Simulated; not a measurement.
# The F-CC-F chair bilayer (AA) between two gates

Aim: screening and gap of the neutral F-CC-F chair bilayer (AA) between oppositely charged gates.

Main program and level: unnamed code; plane-wave DFT, PBE-D3(BJ), built-in PAW.

Report form: the programs' logs are mostly left out.

## 1. Starting point

The cell holds 8 atoms: 4 F and 4 C. Its edges and angles: a = 2.508 Å, b = 2.508 Å, c = 27.033 Å, α = 90.0°, β = 90.0°, γ = 120.0°. Regions: layer 1: F-CC-F chair, 4 atoms (2 F and 2 C); layer 2: F-CC-F chair, 4 atoms (2 F and 2 C). Vacuum lies along c.

## 2. Relaxing the slab

The starting cell is a guess, so the in-plane lattice and the atoms are relaxed first, with the slab cut off from its images along the normal. The program lengthens the vector along the normal by itself, so c and the volume that it reports differ from the typed ones.

input.yaml

```yaml
crystal:
  lattice:
    - [2.508, 0.0, 0.0]
    - [-1.254, 2.1719917127, 0.0]
    - [0.0, 0.0, 27.0333333333]
  atoms:
    - { symbol: F, position: [0.6666666667, 0.3333333333, 0.3329223181] }
    - { symbol: C, position: [0.6666666667, 0.3333333333, 0.3821208385] }
    - { symbol: C, position: [0.3333333333, 0.6666666667, 0.4008631319] }
    - { symbol: F, position: [0.3333333333, 0.6666666667, 0.4500616523] }
    - { symbol: F, position: [0.6666666667, 0.3333333333, 0.5499383477] }
    - { symbol: C, position: [0.6666666667, 0.3333333333, 0.5991368681] }
    - { symbol: C, position: [0.3333333333, 0.6666666667, 0.6178791615] }
    - { symbol: F, position: [0.3333333333, 0.6666666667, 0.6670776819] }
  periodic: [true, true, false]
kpoints:
  mp_grid: { grid: [18, 18, 1] }
hamiltonian:
  xc: pbe
  dispersion: d3bj
scf:
  occupations: { method: fermi_dirac, width: 0.05 }
  convergence: { dr2_threshold: 1.0e-09 }
relax:
  f_tol: 0.004
  max_steps: 90
  cell: {}
output:
  write_potential: true
  write_density: true
  volumetric_format: npy
```

Run with:

```bash
dft run input.yaml --threads 4 --pin off --max-ram 6144MiB --backend cpu --events-out ev --progress --plain --runs-dir out
```

Run time: 54 s. Hardware: 4 threads of Arm Neoverse V1, shared host; peak memory 0.67 GiB.

Step by step:

```
step  energy less that of the first step (eV)  largest force component (eV/Å)  volume (Å³)
   1                                   0.0000                          1.7545       228.06
   2                                  -0.2907                          0.8335       238.37
   3                                  -0.3343                          0.1583       242.28
   4                                  -0.3335                          0.0245       243.28
   5                                  -0.3342                          0.0107       243.02
   6                                  -0.3343                          0.0034       242.97
  7*                                  -0.3871                          0.0094       242.97
   8                                  -0.3862                          0.0004       244.45
   9                                  -0.3858                          0.0001       244.65
 10*                                  -0.3897                          0.0005       244.65
  11                                  -0.3896                          0.0000       244.70
 12*                                  -0.3897                          0.0000       244.70
```

Relaxation steps marked * repeat the geometry before them on a plane-wave basis chosen anew for their cell, so energy and pressure can jump there.

The run keeps the 12 symmetry operations that it works with, so distortions that break them were not tested.

```
cell as run  before  after  change
      a (Å)   2.508  2.598  +3.6 %
      b (Å)   2.508  2.598  +3.6 %
```

The atoms that moved most (Å, along periodic axes as changes of fractional coordinates times the final cell, across vacuum about the mean position):

```
atom     dx     dy      dz  length
  F8  0.000  0.000   0.070   0.070
  F1  0.000  0.000  -0.070   0.070
  C6  0.000  0.000   0.043   0.043
  C3  0.000  0.000  -0.043   0.043
  C2  0.000  0.000  -0.029   0.029
  C7  0.000  0.000   0.029   0.029
```

This step gave:

| Quantity | Value |
| --- | --- |
| gap on the k-mesh | 3.090 eV |

The lattice constant a goes from 2.508 to 2.598 Å.

## 3. Gated layer, displacement field 0

The slab is cut off from its images along the normal. Two sheets of opposite charge stand for the gates, so the stack stays neutral in a displacement field; barriers ahead of the sheets keep electrons from leaking to them. The uncharged case sets the zero.

The cell differs from the one that the last finished run ended in (c 41.867 → 48.174 Å).

input.yaml

```yaml
crystal:
  lattice:
    - [2.5978512806, 0.0, 0.0]
    - [-1.2989256403, 2.2498052042, 0.0]
    - [0.0, 0.0, 48.1736483173]
  atoms:
    - { symbol: F, position: [0.6666666667, 0.3333333333, 0.4047856179] }
    - { symbol: C, position: [0.6666666667, 0.3333333333, 0.4332542993] }
    - { symbol: C, position: [0.3333333333, 0.6666666667, 0.443470642] }
    - { symbol: F, position: [0.3333333333, 0.6666666667, 0.4719329847] }
    - { symbol: F, position: [0.6666666667, 0.3333333333, 0.5280670153] }
    - { symbol: C, position: [0.6666666667, 0.3333333333, 0.556529358] }
    - { symbol: C, position: [0.3333333333, 0.6666666667, 0.5667457007] }
    - { symbol: F, position: [0.3333333333, 0.6666666667, 0.5952143821] }
  periodic: [true, true, false]
  symmetry: { detect: true }
kpoints:
  mp_grid: { grid: [36, 36, 1] }
  band_path:
    path: [[0, 0, 0], [0.5, 0, 0], [0.33333333, 0.33333333, 0], [0, 0, 0]]
    npoints: 16
hamiltonian:
  xc: pbe
  dispersion: d3bj
scf:
  occupations: { method: fermi_dirac, width: 0.02585 }
  convergence: { dr2_threshold: 1.0e-10 }
output:
  forces: true
  eigenvalues: true
  dos: { projected: true, e_range: [-3, 3], de: 0.01 }
  write_potential: true
  write_density: true
  volumetric_format: npy
  elf: true
external_charges:
  - { charge: 0, barrier: 10, axis: 3, height: 31.674, sigma: 0.25 }
  - { charge: 0, barrier: 10, axis: 3, height: 16.5, sigma: 0.25 }
```

It took 47 s on 4 threads; peak memory 1.1 GiB; 3.1 min of CPU time.

This step gave:

| Property | Result |
| --- | --- |
| gap on the k-mesh | 3.093 eV |
| gap along the path | 3.093 eV |
| smallest direct gap along the path | 3.093 eV |
| gap, the smaller of path and mesh | 3.093 eV |
| potential beyond the upper barrier and gate, less the barrier, from the Fermi level | 6.122 eV |

Running mean over a fixed 2.5 Å (it still follows the layers) of the planar mean; beyond a gate it holds the 10 eV model barrier. Table of electron's electrostatic potential energy less the Fermi level by z:

```
z (Å)  electron's electrostatic potential energy less the Fermi level (eV)
    4                                                                 16.1
    5                                                                 16.1
    6                                                                 16.1
    7                                                                 16.1
    8                                                                 16.1
    9                                                                 16.1
   10                                                                 16.1
   11                                                                 16.1
   12                                                                 16.1
   13                                                                 16.1
   14                                                                 16.1
   15                                                                 16.0
   16                                                                 13.1
   17                                                                 9.13
   18                                                                 5.09
   19                                                                0.807
   20                                                                -7.36
   21                                                                -10.4
   22                                                                -9.45
   23                                                               -0.365
   24                                                                 2.57
   25                                                                0.514
   26                                                                -7.99
   27                                                                -10.3
   28                                                                -8.95
   29                                                               0.0379
   30                                                                 4.28
   31                                                                 8.43
   32                                                                 12.4
   33                                                                 15.8
   34                                                                 16.1
   35                                                                 16.1
   36                                                                 16.1
   37                                                                 16.1
   38                                                                 16.1
   39                                                                 16.1
   40                                                                 16.1
   41                                                                 16.1
   42                                                                 16.1
   43                                                                 16.1
   44                                                                 16.1
```

The density of states by energy, zero at the Fermi level of the run, which the smearing sets inside the gap; read off at these points:

```
energy (eV)  density of states (states/eV a cell)
      -3.00                                  4.55
      -2.80                                  2.29
      -2.60                                  1.74
      -2.40                                  1.41
      -2.20                                  1.20
      -2.00                                  1.01
      -1.80                                 0.883
      -1.63                                 0.858
      -1.60                                 0.659
      -1.40                                     0
      -1.20                                     0
      -1.00                                     0
      -0.80                                     0
      -0.60                                     0
      -0.40                                     0
      -0.20                                     0
       0.00                                     0
       0.20                                     0
       0.40                                     0
       0.60                                     0
       0.80                                     0
       1.00                                     0
       1.20                                     0
       1.40                                     0
       1.60                                 0.116
       1.80                                 0.168
       2.00                                 0.306
       2.20                                 0.359
       2.40                                 0.417
       2.60                                 0.483
       2.80                                 0.563
       3.00                                 0.660
```

Projected DOS per atom over height of the atomic layer and energy from the Fermi level. Layers: F C C F F C C F from below.

Ten even steps from '0' (0.000 states/eV) to '9' (0.451 states/eV), each cell a mean:
```
12211221
01100110
01100110
01100110
00000000
00000000
00000000
00000000
00000000
00000000
00000000
00000000
00000000
00000000
00000000
00000000
00000000
22222222
22222222
33333333
53355335
95599559
```
Columns: height of the atomic layer (Å) from 19.5 to 28.7 (not evenly spaced); rows upwards: energy from the Fermi level (eV) from -2.98 to 2.97.

Electronic bands along the path, in eV, zero at the Fermi level of the run, which the smearing sets inside the gap:

```
  point  band 19  band 20  band 21  band 22  band 23  band 24  band 25  band 26
      Γ    -1.57    -1.57    -1.57    -1.57     1.52     1.80     5.83     5.83
halfway    -4.06    -4.03    -2.48    -2.46     3.20     3.35     6.21     6.37
      M    -5.16    -5.13    -3.01    -2.99     3.87     3.90     7.19     7.20
halfway    -5.31    -5.25    -3.78    -3.75     5.80     5.84     7.51     7.68
      K    -5.20    -5.20    -4.61    -4.54     7.35     7.35     7.41     7.41
halfway    -4.08    -4.06    -3.11    -3.08     4.03     4.19     7.25     7.31
      Γ    -1.57    -1.57    -1.57    -1.57     1.52     1.80     5.83     5.83
```

Electrostatic potential energy in the ca plane at fractional y = 0.333, with atoms of F and C within 0.2 Å of it. With pseudopotentials it is smooth inside the atoms' cores, unlike the true potential.

Ten even steps from '0' (-56 eV) to '9' (10 eV), each cell a mean:
```
99999999999998888886456435677888888745653467
99999999999998888873113102677888887411410157
99999999999998888872002001577888887200200057
99999999999998888884124203677888888422420267
99999999999998888887666545677888888766754567
99999999999998888888877766677778888887776667
99999999999998888888887766677778888888776667
99999999999998888888877766677788888887776667
```
Columns run along c (16.0 Å, from fractional 0.25 to 0.59 of the cell; values clipped at the 3rd and 97th percentile), rows up along a (2.6 Å). Atoms in or near the plane, at fractional coordinates: F at (0.40, 0.67), C at (0.43, 0.67), F at (0.53, 0.67), C at (0.56, 0.67).

Valence density in the ca plane at fractional y = 0.333, with atoms of F and C within 0.2 Å of it. It is the smooth field of the valence electrons, not physical close to the nuclei.

Values in units of 1e0 e/Å³, 5 rows by 16 columns, each cell a mean:
```
0.0 0.0 0.0 0.0 0.0 0.0 0.2 3.0 1.1 0.8 0.1 0.0 0.4 3.0 1.2 0.6
0.0 0.0 0.0 0.0 0.0 0.0 0.4 7.7 1.8 0.9 0.1 0.0 0.9 7.7 1.7 0.6
0.0 0.0 0.0 0.0 0.0 0.0 0.2 2.6 1.1 0.8 0.2 0.1 0.3 2.6 1.1 0.6
0.0 0.0 0.0 0.0 0.0 0.0 0.0 0.2 0.4 0.6 0.6 0.2 0.1 0.2 0.4 0.5
0.0 0.0 0.0 0.0 0.0 0.0 0.0 0.2 0.4 0.6 0.5 0.1 0.1 0.2 0.4 0.5
```
Columns run along c (16.0 Å, from fractional 0.25 to 0.59 of the cell), rows up along a (2.6 Å). Atoms in or near the plane, at fractional coordinates: F at (0.40, 0.67), C at (0.43, 0.67), F at (0.53, 0.67), C at (0.56, 0.67).

ELF in the ca plane at fractional y = 0.333, with atoms of F and C within 0.2 Å of it. It is the smooth field of the valence electrons, not physical close to the nuclei.

Values, 5 rows by 16 columns, each cell a mean:
```
0.00 0.00 0.00 0.00 0.00 0.01 0.34 0.77 0.52 0.53 0.13 0.07 0.39 0.74 0.54 0.44
0.00 0.00 0.00 0.00 0.00 0.01 0.40 0.66 0.43 0.33 0.02 0.01 0.46 0.65 0.36 0.31
0.00 0.00 0.00 0.00 0.00 0.00 0.33 0.76 0.52 0.54 0.17 0.09 0.38 0.73 0.55 0.45
0.00 0.00 0.00 0.00 0.00 0.00 0.07 0.24 0.31 0.50 0.52 0.31 0.08 0.22 0.39 0.44
0.00 0.00 0.00 0.00 0.00 0.00 0.07 0.26 0.32 0.51 0.52 0.31 0.09 0.24 0.40 0.44
```
Columns run along c (16.0 Å, from fractional 0.25 to 0.59 of the cell), rows up along a (2.6 Å). Atoms in or near the plane, at fractional coordinates: F at (0.40, 0.67), C at (0.43, 0.67), F at (0.53, 0.67), C at (0.56, 0.67).

The gap, the smaller of path and mesh, is 3.093 eV.

## 4. Gated layer, displacement field 0.543 V/nm

Edit input.yaml of step 3 so:

```diff
@@ -30,3 +30,2 @@
   eigenvalues: true
-  dos: { projected: true, e_range: [-3, 3], de: 0.01 }
   write_potential: true
@@ -34,5 +33,6 @@
   volumetric_format: npy
-  elf: true
 external_charges:
   - { charge: 0, barrier: 10, axis: 3, height: 31.674, sigma: 0.25 }
+  - { charge: -0.001753, axis: 3, height: 33.174, sigma: 0.5 }
   - { charge: 0, barrier: 10, axis: 3, height: 16.5, sigma: 0.25 }
+  - { charge: 0.001753, axis: 3, height: 15.0, sigma: 0.5 }
```

Run time: 48 s. Hardware: 4 threads; peak memory 1.1 GiB.

Numbers from this step:

| Property | Result |
| --- | --- |
| gap on the k-mesh | 3.011 eV |
| gap along the path | 3.011 eV |
| smallest direct gap along the path | 3.011 eV |
| gap, the smaller of path and mesh | 3.011 eV |
| potential beyond the upper barrier and gate, less the barrier, from the Fermi level | 6.411 eV |

Electronic bands along the path, in eV, zero at the Fermi level of the run, which the smearing sets inside the gap:

```
  point  band 19  band 20  band 21  band 22  band 23  band 24  band 25  band 26
      Γ    -1.66    -1.66    -1.52    -1.52     1.49     1.79     5.75     5.75
halfway    -4.13    -3.99    -2.56    -2.42     3.16     3.36     6.16     6.38
      M    -5.23    -5.09    -3.09    -2.95     3.80     3.94     7.12     7.22
halfway    -5.37    -5.22    -3.85    -3.71     5.73     5.87     7.47     7.68
      K    -5.20    -5.17    -4.67    -4.52     7.28     7.30     7.43     7.45
halfway    -4.16    -4.02    -3.18    -3.04     3.98     4.20     7.19     7.34
      Γ    -1.66    -1.66    -1.52    -1.52     1.49     1.79     5.75     5.75
```

The gap, the smaller of path and mesh, is 3.011 eV.

## 5. Gated layer, displacement field 1.09 V/nm

Edit input.yaml of step 4 so:

```diff
@@ -35,4 +35,4 @@
   - { charge: 0, barrier: 10, axis: 3, height: 31.674, sigma: 0.25 }
-  - { charge: -0.001753, axis: 3, height: 33.174, sigma: 0.5 }
+  - { charge: -0.003507, axis: 3, height: 33.174, sigma: 0.5 }
   - { charge: 0, barrier: 10, axis: 3, height: 16.5, sigma: 0.25 }
-  - { charge: 0.001753, axis: 3, height: 15.0, sigma: 0.5 }
+  - { charge: 0.003507, axis: 3, height: 15.0, sigma: 0.5 }
```

It took 50 s on 4 threads; peak memory 1.1 GiB.

The electronic bands at the labelled points (eV, zero at the Fermi level of the run, which the smearing sets inside the gap):

```
  point  band 19  band 20  band 21  band 22  band 23  band 24  band 25  band 26
      Γ    -1.74    -1.74    -1.47    -1.47     1.44     1.82     5.67     5.67
halfway    -4.21    -3.93    -2.64    -2.37     3.09     3.40     6.10     6.42
      M    -5.31    -5.04    -3.17    -2.90     3.72     3.99     7.04     7.19
halfway    -5.37    -5.17    -3.93    -3.66     5.65     5.93     7.41     7.72
      K    -5.16    -5.10    -4.74    -4.46     7.20     7.23     7.47     7.51
halfway    -4.24    -3.96    -3.26    -2.99     3.92     4.24     7.11     7.39
      Γ    -1.74    -1.74    -1.47    -1.47     1.44     1.82     5.67     5.67
```

The gap, the smaller of path and mesh, is 2.902 eV.

## 6. Gated layer, displacement field 2.17 V/nm

Edit input.yaml of step 5 so:

```diff
@@ -30,2 +30,3 @@
   eigenvalues: true
+  dos: { projected: true, e_range: [-3, 3], de: 0.01 }
   write_potential: true
@@ -33,6 +34,7 @@
   volumetric_format: npy
+  elf: true
 external_charges:
   - { charge: 0, barrier: 10, axis: 3, height: 31.674, sigma: 0.25 }
-  - { charge: -0.003507, axis: 3, height: 33.174, sigma: 0.5 }
+  - { charge: -0.007014, axis: 3, height: 33.174, sigma: 0.5 }
   - { charge: 0, barrier: 10, axis: 3, height: 16.5, sigma: 0.25 }
-  - { charge: 0.003507, axis: 3, height: 15.0, sigma: 0.5 }
+  - { charge: 0.007014, axis: 3, height: 15.0, sigma: 0.5 }
```

Wall time 55 s (4 threads); peak memory 1.1 GiB.

The density of states has structure finer than the step of the table below, so its rows give means over 0.2 eV, whole bins alone (the curve runs from -3 to 3 eV). Peaks (eV: height): -2.77: 3.30.

Density of states against energy, zero at the Fermi level of the run, which the smearing sets inside the gap; means over each step:

energy (eV), density of states (states/eV a cell) and a bar:
```
     -2.8       2.56 ##############################
     -2.6       1.87 ######################
     -2.4       1.46 #################
     -2.2       1.19 ##############
     -2.0       1.02 ############
     -1.8       0.54 ######
     -1.6       0.45 #####
     -1.4       0.31 ####
     -1.2       0.00 
     -1.0       0.00 
     -0.8       0.00 
     -0.6       0.00 
     -0.4       0.00 
     -0.2       0.00 
      0.0       0.00 
      0.2       0.00 
      0.4       0.00 
      0.6       0.00 
      0.8       0.00 
      1.0       0.00 
      1.2       0.00 
      1.4       0.11 #
      1.6       0.15 ##
      1.8       0.17 ##
      2.0       0.30 ####
      2.2       0.38 ####
      2.4       0.44 #####
      2.6       0.51 ######
      2.8       0.60 #######
```

The gap, the smaller of path and mesh, is 2.653 eV.

(Continued in part 2 of 2.)

[Logs are printed without paths, hosts, clocks, repeated set-up lines and the standing remarks that a program may print on its own settings, such as how far it seeks lower states.]

[Hosts, paths, dates, database ids (printed as entryN), source tags and the programs' standing remarks are cut or masked in the printed files.]

[Maps of the electrostatic potential energy from the program leave out the sawtooth potential of an applied field or a dipole correction, so their vacuum need not be flat; planar profiles and work functions include it.]
